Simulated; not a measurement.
# Dielectric response of MgSe (001) films

How well do thin rocksalt MgSe (001) films screen a perpendicular field?

Calculated with an electronic-structure code; plane-wave DFT, PBE, built-in PAW, in the first sound run; inputs show where later runs differ.

Report form: the programs' logs are mostly left out.

**1. The structure**

The cell holds 6 atoms: 3 Mg and 3 Se. Its edges and angles: a = 3.861 Å, b = 3.861 Å, c = 23.460 Å, α = 90.0°, β = 90.0°, γ = 90.0°. It derives from MgSe (rocksalt MgSe). Vacuum lies along c.

Structure file:

```cif
data_structure
_symmetry_space_group_name_H-M 'P 1'
_symmetry_Int_Tables_number 1
_cell_length_a 3.8608
_cell_length_b 3.8608
_cell_length_c 23.4600
_cell_angle_alpha 90.000
_cell_angle_beta 90.000
_cell_angle_gamma 90.000
_cell_volume 349.69
loop_
_atom_site_label
_atom_site_type_symbol
_atom_site_fract_x
_atom_site_fract_y
_atom_site_fract_z
_atom_site_occupancy
Mg1 Mg 0.50000 0.50000 0.38363 1
Se2 Se 0.00000 0.00000 0.38363 1
Mg3 Mg 0.00000 0.00000 0.50000 1
Se4 Se 0.50000 0.50000 0.50000 1
Mg5 Mg 0.50000 0.50000 0.61637 1
Se6 Se 0.00000 0.00000 0.61637 1
```

**2. Relaxation, 6 atoms, units 3**

The structure is relaxed first, because levels and dipoles at a surface follow the positions of the outer atoms.

input.yaml

```yaml
crystal:
  lattice:
    - [3.86080303, 0.0, 0.0]
    - [0.0, 3.86080303, 0.0]
    - [0.0, 0.0, 23.46]
  atoms:
    - { symbol: Mg, position: [0.5, 0.5, 0.3836317136] }
    - { symbol: Se, position: [0.0, 0.0, 0.3836317136] }
    - { symbol: Mg, position: [0.0, 0.0, 0.5] }
    - { symbol: Se, position: [0.5, 0.5, 0.5] }
    - { symbol: Mg, position: [0.5, 0.5, 0.6163682864] }
    - { symbol: Se, position: [0.0, 0.0, 0.6163682864] }
kpoints:
  mp_grid: { grid: [8, 8, 1] }
hamiltonian:
  xc: pbe
scf:
  occupations: { method: fixed }
  convergence: { dr2_threshold: 1.0e-09 }
efield:
  axis: 3
  dipole_correction: true
  ramp_position: 0.97
  ramp_width: 0.06
relax:
  f_tol: 0.003
  max_steps: 100
output:
  eigenvalues: true
  write_potential: true
  write_density: true
  volumetric_format: npy
```

Started as:

```
dft run input.yaml --threads 4 --pin off --max-ram 8192MiB --backend cpu --events-out ev --progress --plain --runs-dir out
```

Elapsed: 43 s, on 4 threads of Arm Neoverse V1, shared host; peak memory 0.79 GiB.

Step by step:

```csv
step,energy less that of the first step (eV),largest force component (eV/Å)
1,0.0000,0.5820
2,-0.0831,0.3408
3,-0.1159,0.0354
4,-0.1165,0.0066
5,-0.1165,0.0002
```

Forces are held to the 8 operations that the run works with; a distortion that breaks them can't arise in this run.

The atoms that moved most (Å):

```csv
atom,dx,dy,dz,length
Se2,0.000,0.000,-0.117,0.117
Se6,0.000,0.000,0.117,0.117
Mg1,0.000,0.000,0.093,0.093
Mg5,0.000,0.000,-0.093,0.093
```

Final coordinates:

```xyz
6
Lattice="3.8608 0.0000 0.0000 0.0000 3.8608 0.0000 0.0000 0.0000 23.4600" Properties=species:S:1:pos:R:3
Mg    1.9304    1.9304    9.0929
Se    0.0000    0.0000    8.8828
Mg    0.0000    0.0000   11.7300
Se    1.9304    1.9304   11.7300
Mg    1.9304    1.9304   14.3671
Se    0.0000    0.0000   14.5772
```

Numbers from this step:

```yaml
gap_on_the_k_mesh: 1.874 eV
dipole_along_the_normal: -5.93e-6 e·Å
ionisation_energy_upper_face: 5.403 eV
electron_affinity_upper_face: 3.530 eV
```

Running mean over 2.73 Å of the planar mean; the ramp of the sawtooth is left out. Table of electron's electrostatic potential energy less the highest filled level by z:

| z (Å) | electron's electrostatic potential energy less the highest filled level (eV) |
| --- | --- |
| 3.0 | 5.40 |
| 3.5 | 5.40 |
| 4.0 | 5.40 |
| 4.5 | 5.40 |
| 5.0 | 5.40 |
| 5.5 | 5.38 |
| 6.0 | 5.31 |
| 6.5 | 5.04 |
| 7.0 | 4.07 |
| 7.5 | 2.08 |
| 8.0 | -0.484 |
| 8.5 | -2.04 |
| 9.0 | -2.47 |
| 9.5 | -2.50 |
| 10.0 | -2.57 |
| 10.5 | -2.69 |
| 11.0 | -2.63 |
| 11.5 | -2.68 |
| 12.0 | -2.68 |
| 12.5 | -2.63 |
| 13.0 | -2.69 |
| 13.5 | -2.55 |
| 14.0 | -2.51 |
| 14.5 | -2.45 |
| 15.0 | -1.96 |
| 15.5 | -0.297 |
| 16.0 | 2.28 |
| 16.5 | 4.18 |
| 17.0 | 5.08 |
| 17.5 | 5.32 |
| 18.0 | 5.38 |
| 18.5 | 5.40 |
| 19.0 | 5.40 |
| 19.5 | 5.40 |
| 20.0 | 5.40 |
| 20.5 | 5.40 |

The relaxation took 5 steps and lowered the energy by 0.12 eV; the largest force on the free atoms ends at 2.0e-4 eV/Å.

The gap is 1.87 eV, with the valence edge 5.40 eV and the conduction edge 3.53 eV under the upper vacuum level.

**3. Single point, 6 atoms, units 3, field 0.1 V/Å**

A sawtooth potential applies the field, turning back in the middle of the vacuum. With the dipole correction the typed value is the field outside the slab. The induced dipole is small, so the SCF threshold is tight.

input.yaml

```yaml
crystal:
  lattice:
    - [3.86080303, 0.0, 0.0]
    - [0.0, 3.86080303, 0.0]
    - [0.0, 0.0, 23.46]
  atoms:
    - { symbol: Mg, position: [0.5, 0.5, 0.3875931152] }
    - { symbol: Se, position: [0.0, 0.0, 0.3786343101] }
    - { symbol: Mg, position: [0.0, 0.0, 0.5000000116] }
    - { symbol: Se, position: [0.5, 0.5, 0.4999999863] }
    - { symbol: Mg, position: [0.5, 0.5, 0.6124069159] }
    - { symbol: Se, position: [0.0, 0.0, 0.6213656609] }
kpoints:
  mp_grid: { grid: [8, 8, 1] }
hamiltonian:
  xc: pbe
scf:
  occupations: { method: fixed }
  convergence: { dr2_threshold: 1.0e-10 }
efield:
  axis: 3
  dipole_correction: true
  ramp_position: 0.9581
  ramp_width: 0.0838
  amplitude: 0.1
output:
  write_potential: true
  write_density: true
  volumetric_format: npy
```

Wall time 9.4 s (4 threads); peak memory 0.78 GiB.

Numbers from this step:

* gap on the k-mesh: 1.868 eV
* dipole along the normal: 0.06279 e·Å

The dipole is 0.0628 e·Å, and the gap on the mesh 1.868 eV.

**4. Single point, 6 atoms, units 3, field -0.1 V/Å**

Edit input.yaml of step 3 so:

```diff
@@ -24,3 +24,3 @@
   ramp_width: 0.0838
-  amplitude: 0.1
+  amplitude: -0.1
 output:
```

It took 9.3 s on 4 threads; peak memory 0.78 GiB; 36 s of CPU time.

The dipole is -0.0628 e·Å, and the gap on the mesh 1.868 eV.

**5. Response with the atoms held, 6 atoms, units 3**

This step: plane-wave DFT, PBE, built-in PAW; response to a field along the normal, atoms held.

The two fields give this film's response with the atoms held: the electronic part.

Numbers from this step:

| Quantity | Value |
| --- | --- |
| equivalent conductor thickness p/(ε₀AE) | 7.623 Å |
| distance between the outer atoms | 5.694 Å |
| thickness | 8.19 Å |

Local field over the applied field, running mean. From the potentials at -0.1 and 0.1 V/Å; running mean over 2.73 Å, taken twice. Table of local field over applied field by z:

```
z (Å)  local field over applied field
  4.0                           0.996
  4.5                           0.988
  5.0                           0.971
  5.5                           0.934
  6.0                           0.870
  6.5                           0.777
  7.0                           0.660
  7.5                           0.527
  8.0                           0.396
  8.5                           0.287
  9.0                           0.210
  9.5                           0.162
 10.0                           0.142
 10.5                           0.139
 11.0                           0.142
 11.5                           0.145
 12.0                           0.145
 12.5                           0.142
 13.0                           0.139
 13.5                           0.142
 14.0                           0.165
 14.5                           0.215
 15.0                           0.295
 15.5                           0.406
 16.0                           0.538
 16.5                           0.670
 17.0                           0.786
 17.5                           0.876
 18.0                           0.938
 18.5                           0.973
 19.0                           0.989
 19.5                           0.996
```

Electrons, planar mean, per unit field. The induced electron density by z:

```
z (Å)  induced electron density (e/Å³ per V/Å)
  4.0                                   5.4e-6
  4.5                                   1.6e-5
  5.0                                   4.8e-5
  5.5                                   1.3e-4
  6.0                                   3.5e-4
  6.5                                   8.5e-4
  7.0                                  0.00188
  7.5                                  0.00325
  8.0                                  0.00310
  8.5                                   7.9e-4
  9.0                                  -2.2e-4
  9.5                                  -5.8e-4
 10.0                                  -8.4e-4
 10.5                                   1.3e-4
 11.0                                   6.5e-4
 11.5                                   5.1e-4
 12.0                                  -5.7e-4
 12.5                                  -6.5e-4
 13.0                                  -4.8e-5
 13.5                                   8.9e-4
 14.0                                   5.3e-4
 14.5                                   1.9e-4
 15.0                                  -9.5e-4
 15.5                                 -0.00324
 16.0                                 -0.00316
 16.5                                 -0.00178
 17.0                                  -7.9e-4
 17.5                                  -3.3e-4
 18.0                                  -1.2e-4
 18.5                                  -4.4e-5
 19.0                                  -1.5e-5
 19.5                                  -4.9e-6
```

By hand: between -0.1 and 0.1 V/Å the dipole changes by 0.1256 e·Å, a slope of 0.6279 e·Å²/V. A perfect conductor of thickness t has p = ε₀AEt, so t = 180.95 × 0.6279 / 14.906 = 7.62 Å (e/ε₀ = 180.95 V·Å, A in Å²).

The induced dipole is that of a conductor 7.62 Å thick.

**6. Relaxing in the field, 6 atoms, field 0.05 V/Å**

This step: plane-wave DFT, PBE, built-in PAW.

Now the atoms may follow the field. A weak field makes forces of meV/Å to tens of meV/Å, so the force tolerance is set well below the usual one.

Edit input.yaml of step 4 so:

```diff
@@ -22,5 +22,8 @@
   dipole_correction: true
-  ramp_position: 0.9581
-  ramp_width: 0.0838
-  amplitude: -0.1
+  ramp_position: 0.97
+  ramp_width: 0.06
+  amplitude: 0.05
+relax:
+  f_tol: 0.0006
+  max_steps: 70
 output:
```

Elapsed: 22 s, on 4 threads; peak memory 0.73 GiB; 85 s of CPU time.

No atom moved by 0.005 Å in the relaxation.

Numbers from this step:

* gap on the k-mesh: 1.874 eV
* dipole along the normal: 0.03535 e·Å

The relaxation took 4 steps and lowered the energy by 9.9e-5 eV; the largest force on the free atoms ends at 7.4e-5 eV/Å.

The dipole is 0.0353 e·Å, and the gap on the mesh 1.874 eV.

**7. Field on, atoms free, 6 atoms, field -0.05 V/Å**

The opposite sign, again from the field-free geometry; the difference of the two cancels what relaxes without a field.

Edit input.yaml of step 6 so:

```diff
@@ -24,3 +24,3 @@
   ramp_width: 0.06
-  amplitude: 0.05
+  amplitude: -0.05
 relax:
```

It took 21 s on 4 threads; peak memory 0.73 GiB.

Hardly anything moved in the relaxation; the energy changed by under 0.2 meV an atom.

The relaxation took 4 steps and lowered the energy by 9.9e-5 eV; the largest force on the free atoms ends at 7.4e-5 eV/Å.

The dipole is -0.0353 e·Å, and the gap on the mesh 1.874 eV.

**8. Response with the atoms relaxed, 6 atoms, units 3**

This step: plane-wave DFT, PBE, built-in PAW; response to a field along the normal, atoms relaxed.

The two relaxed runs give the static response.

This step gave:

```yaml
equivalent_conductor_thickness_p_eps_0ae: 8.582 Å
distance_between_the_outer_atoms: 5.695 Å
```

Local field over the applied field, running mean. From the potentials at -0.05 and 0.05 V/Å; running mean over 2.73 Å, taken twice. Table of local field over applied field by z:

```
z (Å)  local field over applied field
  4.0                           0.995
  4.5                           0.987
  5.0                           0.964
  5.5                           0.906
  6.0                           0.845
  6.5                           0.752
  7.0                           0.616
  7.5                           0.473
  8.0                           0.349
  8.5                           0.255
  9.0                           0.143
  9.5                          0.0778
 10.0                          0.0317
 10.5                          0.0208
 11.0                        -0.00736
 11.5                         -0.0306
 12.0                         -0.0300
 12.5                        -0.00430
 13.0                          0.0216
 13.5                          0.0336
 14.0                          0.0818
 14.5                           0.151
 15.0                           0.264
 15.5                           0.357
 16.0                           0.485
 16.5                           0.627
 17.0                           0.763
 17.5                           0.849
 18.0                           0.911
 18.5                           0.967
 19.0                           0.988
 19.5                           0.996
```

The induced dipole is that of a conductor 8.58 Å thick.

**9. Relaxation, 10 atoms, units 5**

This step: plane-wave DFT, PBE, built-in PAW.

System of this step: MgSe (001), 5 units. The cell holds 10 atoms: 5 Mg and 5 Se. Its edges and angles: a = 3.861 Å, b = 3.861 Å, c = 28.920 Å, α = 90.0°, β = 90.0°, γ = 90.0°. It derives from MgSe (rocksalt MgSe). Vacuum lies along c.

The next thickness, treated alike, so that differences show the interior and the faces cancel.

input.yaml

```yaml
crystal:
  lattice:
    - [3.86080303, 0.0, 0.0]
    - [0.0, 3.86080303, 0.0]
    - [0.0, 0.0, 28.92]
  atoms:
    - { symbol: Mg, position: [0.5, 0.5, 0.3112033195] }
    - { symbol: Se, position: [0.0, 0.0, 0.3112033195] }
    - { symbol: Mg, position: [0.0, 0.0, 0.4056016598] }
    - { symbol: Se, position: [0.5, 0.5, 0.4056016598] }
    - { symbol: Mg, position: [0.5, 0.5, 0.5] }
    - { symbol: Se, position: [0.0, 0.0, 0.5] }
    - { symbol: Mg, position: [0.0, 0.0, 0.5943983402] }
    - { symbol: Se, position: [0.5, 0.5, 0.5943983402] }
    - { symbol: Mg, position: [0.5, 0.5, 0.6887966805] }
    - { symbol: Se, position: [0.0, 0.0, 0.6887966805] }
kpoints:
  mp_grid: { grid: [8, 8, 1] }
hamiltonian:
  xc: pbe
scf:
  occupations: { method: fixed }
  convergence: { dr2_threshold: 1.0e-09 }
efield:
  axis: 3
  dipole_correction: true
  ramp_position: 0.97
  ramp_width: 0.06
relax:
  f_tol: 0.003
  max_steps: 100
output:
  eigenvalues: true
  write_potential: true
  write_density: true
  volumetric_format: npy
  elf: true
```

Wall time 87 s (4 threads); peak memory 1.2 GiB.

The steps of the relaxation:

| step | energy less that of the first step (eV) | largest force component (eV/Å) |
| --- | --- | --- |
| 1 | 0.0000 | 0.5777 |
| 2 | -0.1361 | 0.2303 |
| 3 | -0.1567 | 0.0297 |
| 4 | -0.1575 | 0.0016 |

The run keeps the 8 symmetry operations that it works with, so distortions that break them were not tested.

The atoms that moved most (Å):

| atom | dx | dy | dz | length |
| --- | --- | --- | --- | --- |
| Se2 | 0.000 | 0.000 | -0.178 | 0.178 |
| Se10 | 0.000 | 0.000 | 0.178 | 0.178 |
| Mg7 | 0.000 | 0.000 | 0.123 | 0.123 |
| Mg3 | 0.000 | 0.000 | -0.123 | 0.123 |
| Mg1 | 0.000 | 0.000 | 0.086 | 0.086 |
| Mg9 | 0.000 | 0.000 | -0.086 | 0.086 |
| Se4 | 0.000 | 0.000 | -0.008 | 0.008 |
| Se8 | 0.000 | 0.000 | 0.008 | 0.008 |

The relaxation took 4 steps and lowered the energy by 0.16 eV; the largest force on the free atoms ends at 0.0016 eV/Å.

The gap is 1.84 eV, with the valence edge 5.35 eV and the conduction edge 3.51 eV under the upper vacuum level.

**10. Atoms held, 10 atoms, units 5, field 0.1 V/Å**

input.yaml

```yaml
crystal:
  lattice:
    - [3.86080303, 0.0, 0.0]
    - [0.0, 3.86080303, 0.0]
    - [0.0, 0.0, 28.92]
  atoms:
    - { symbol: Mg, position: [0.5, 0.5, 0.3141657855] }
    - { symbol: Se, position: [0.0, 0.0, 0.3050449352] }
    - { symbol: Mg, position: [0.0, 0.0, 0.401347355] }
    - { symbol: Se, position: [0.5, 0.5, 0.4053414065] }
    - { symbol: Mg, position: [0.5, 0.5, 0.5000000006] }
    - { symbol: Se, position: [0.0, 0.0, 0.4999999998] }
    - { symbol: Mg, position: [0.0, 0.0, 0.5986526539] }
    - { symbol: Se, position: [0.5, 0.5, 0.594658584] }
    - { symbol: Mg, position: [0.5, 0.5, 0.6858342161] }
    - { symbol: Se, position: [0.0, 0.0, 0.6949550635] }
kpoints:
  mp_grid: { grid: [8, 8, 1] }
hamiltonian:
  xc: pbe
scf:
  occupations: { method: fixed }
  convergence: { dr2_threshold: 1.0e-10 }
efield:
  axis: 3
  dipole_correction: true
  ramp_position: 0.9681
  ramp_width: 0.0638
  amplitude: 0.1
output:
  write_potential: true
  write_density: true
  volumetric_format: npy
```

Elapsed: 24 s, on 4 threads; peak memory 1.2 GiB.

The dipole is 0.101 e·Å, and the gap on the mesh 1.816 eV.

**11. Atoms held, 10 atoms, units 5, field -0.1 V/Å**

Edit input.yaml of step 10 so:

```diff
@@ -28,3 +28,3 @@
   ramp_width: 0.0638
-  amplitude: 0.1
+  amplitude: -0.1
 output:
```

It took 24 s on 4 threads; peak memory 1.2 GiB; 96 s of CPU time.

The dipole is -0.101 e·Å, and the gap on the mesh 1.816 eV.

**12. Response with the atoms held, 10 atoms, units 5**

This step: plane-wave DFT, PBE, built-in PAW; response to a field along the normal, atoms held.

Local field over the applied field, running mean. From the potentials at -0.1 and 0.1 V/Å; running mean over 2.73 Å, taken twice. Local field over applied field against z:

| z (Å) | local field over applied field |
| --- | --- |
| 4.0 | 0.995 |
| 4.5 | 0.988 |
| 5.0 | 0.969 |
| 5.5 | 0.931 |
| 6.0 | 0.865 |
| 6.5 | 0.771 |
| 7.0 | 0.652 |
| 7.5 | 0.519 |
| 8.0 | 0.390 |
| 8.5 | 0.283 |
| 9.0 | 0.207 |
| 9.5 | 0.161 |
| 10.0 | 0.141 |
| 10.5 | 0.139 |
| 11.0 | 0.143 |
| 11.5 | 0.147 |
| 12.0 | 0.150 |
| 12.5 | 0.151 |
| 13.0 | 0.150 |
| 13.5 | 0.149 |
| 14.0 | 0.148 |
| 14.5 | 0.148 |
| 15.0 | 0.148 |
| 15.5 | 0.149 |
| 16.0 | 0.150 |
| 16.5 | 0.151 |
| 17.0 | 0.149 |
| 17.5 | 0.146 |
| 18.0 | 0.142 |
| 18.5 | 0.139 |
| 19.0 | 0.143 |
| 19.5 | 0.166 |
| 20.0 | 0.217 |
| 20.5 | 0.298 |
| 21.0 | 0.409 |
| 21.5 | 0.540 |
| 22.0 | 0.672 |
| 22.5 | 0.788 |
| 23.0 | 0.878 |
| 23.5 | 0.939 |
| 24.0 | 0.973 |
| 24.5 | 0.989 |

The induced dipole is that of a conductor 12.31 Å thick.

**13. Field on, atoms free, 10 atoms, units 5, field 0.05 V/Å**

This step: plane-wave DFT, PBE, built-in PAW.

The same pair of relaxations in the field for this thickness.

Edit input.yaml of step 11 so:

```diff
@@ -26,5 +26,8 @@
   dipole_correction: true
-  ramp_position: 0.9681
-  ramp_width: 0.0638
-  amplitude: -0.1
+  ramp_position: 0.97
+  ramp_width: 0.06
+  amplitude: 0.05
+relax:
+  f_tol: 0.0006
+  max_steps: 70
 output:
```

Wall time 55 s (4 threads); peak memory 1.1 GiB.

Hardly anything moved in the relaxation; the energy changed by under 0.2 meV an atom.

The relaxation took 4 steps and lowered the energy by 1.6e-4 eV; the largest force on the free atoms ends at 1.9e-4 eV/Å.

The dipole is 0.0567 e·Å, and the gap on the mesh 1.835 eV.

**14. Relaxing in the field, 10 atoms, units 5, field -0.05 V/Å**

Edit input.yaml of step 13 so:

```diff
@@ -28,3 +28,3 @@
   ramp_width: 0.06
-  amplitude: 0.05
+  amplitude: -0.05
 relax:
```

It took 53 s on 4 threads; peak memory 1.1 GiB.

No atom moved by 0.005 Å in the relaxation.

The relaxation took 4 steps and lowered the energy by 1.6e-4 eV; the largest force on the free atoms ends at 1.9e-4 eV/Å.

The dipole is -0.0567 e·Å, and the gap on the mesh 1.835 eV.

**15. Response with the atoms relaxed, 10 atoms, units 5**

This step: plane-wave DFT, PBE, built-in PAW; response to a field along the normal, atoms relaxed.

Local field over the applied field, running mean. From the potentials at -0.05 and 0.05 V/Å; running mean over 2.73 Å, taken twice. Local field over applied field against z:

| z (Å) | local field over applied field |
| --- | --- |
| 4 | 0.995 |
| 5 | 0.962 |
| 6 | 0.843 |
| 7 | 0.619 |
| 8 | 0.357 |
| 9 | 0.140 |
| 10 | 0.0301 |
| 11 | -0.00831 |
| 12 | 0.0202 |
| 13 | 0.0485 |
| 14 | 0.0765 |
| 15 | 0.0748 |
| 16 | 0.0482 |
| 17 | 0.0149 |
| 18 | -0.00339 |
| 19 | 0.0334 |
| 20 | 0.158 |
| 21 | 0.373 |
| 22 | 0.640 |
| 23 | 0.854 |
| 24 | 0.968 |

The induced dipole is that of a conductor 13.77 Å thick.

[end of part 1 of 2]

[Logs are printed without paths, hosts, clocks, repeated set-up lines and the standing remarks that a program may print on its own settings, such as how far it seeks lower states.]

[Hosts, paths, dates, database ids (printed as entryN), source tags and the programs' standing remarks are cut or masked in the printed files.]

[Maps of the electrostatic potential energy from the program leave out the sawtooth potential of an applied field or a dipole correction, so their vacuum need not be flat; planar profiles and work functions include it.]
